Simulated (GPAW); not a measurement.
Entries from a set of simulations; values are calculated unless marked as measured.

**Ballistic transport through BN in line between two W chains, from relaxation to T(E)**

The cell holds 18 atoms: 16 W, 1 B and 1 N. Its edges and angles: a = 9.000 Å, b = 9.000 Å, c = 38.625 Å, α = 90.0°, β = 90.0°, γ = 90.0°. Regions: left lead, 8 atoms (8 W); channel, 2 atoms (1 B and 1 N); right lead, 8 atoms (8 W). Vacuum lies along a and b. The structure is stacked along c, and the current runs across the ab planes.

```
method                                             : GPAW LCAO, PAW setups; Landauer transmission from Green's functions with principal layers (ASE), zero bias (and 2 further levels or steps)
program                                            : GPAW 26.7.0
settings of one run                                : DZP basis, PBE, grid spacing 0.18 Å, smearing width 0.1 eV, energies (-2, 2, 0.025) eV, broadening 0.0001 eV, 1×1×2 SCF mesh, 10 k-points along the leads, period 11.25 Å, temperature 300 K, bias (0.1, 0.2, 0.5, 1, 1.5, 2) V
cost                                               : 7 runs, 51 min in all on 1 thread of Arm Neoverse V1, shared host (the runs of this entry)
notes                                              : The leads kept an estimated spacing and the cell its length, so the junction may be under some tension or compression. The geometry comes from the orbital basis, which tends to overbind, and kept the symmetry of the start, so a structure of lower symmetry may lie lower. The run had no spin polarisation, so a magnetic state, which chains and small molecules with open shells often have, wasn’t tested. Spin-orbit coupling is left out, which matters for the heavy atoms here. The currents use the zero-bias T(E) throughout, which holds only while the bias is small against the distance to the nearest feature.
conductance                                        : 0.656 G₀
transmission at the Fermi level, mean of the spins : 0.657
```

In the dzp basis the junction conducts 0.656 G₀ at 300 K, with T = 0.657 a spin at the Fermi level; the sz basis reaches that conductance within 10 %. Relaxation moved atoms by up to 0.16 Å and took the conductance from 1.48 to 0.656 G₀, as a ratio a larger change than the step from dzp to the minimal basis.

[Logs are printed without paths, hosts, clocks, repeated set-up lines and the standing remarks that a program may print on its own settings, such as how far it seeks lower states.]

[Hosts, paths, dates, database ids (printed as entryN), source tags and the programs' standing remarks are cut or masked in the printed files.]
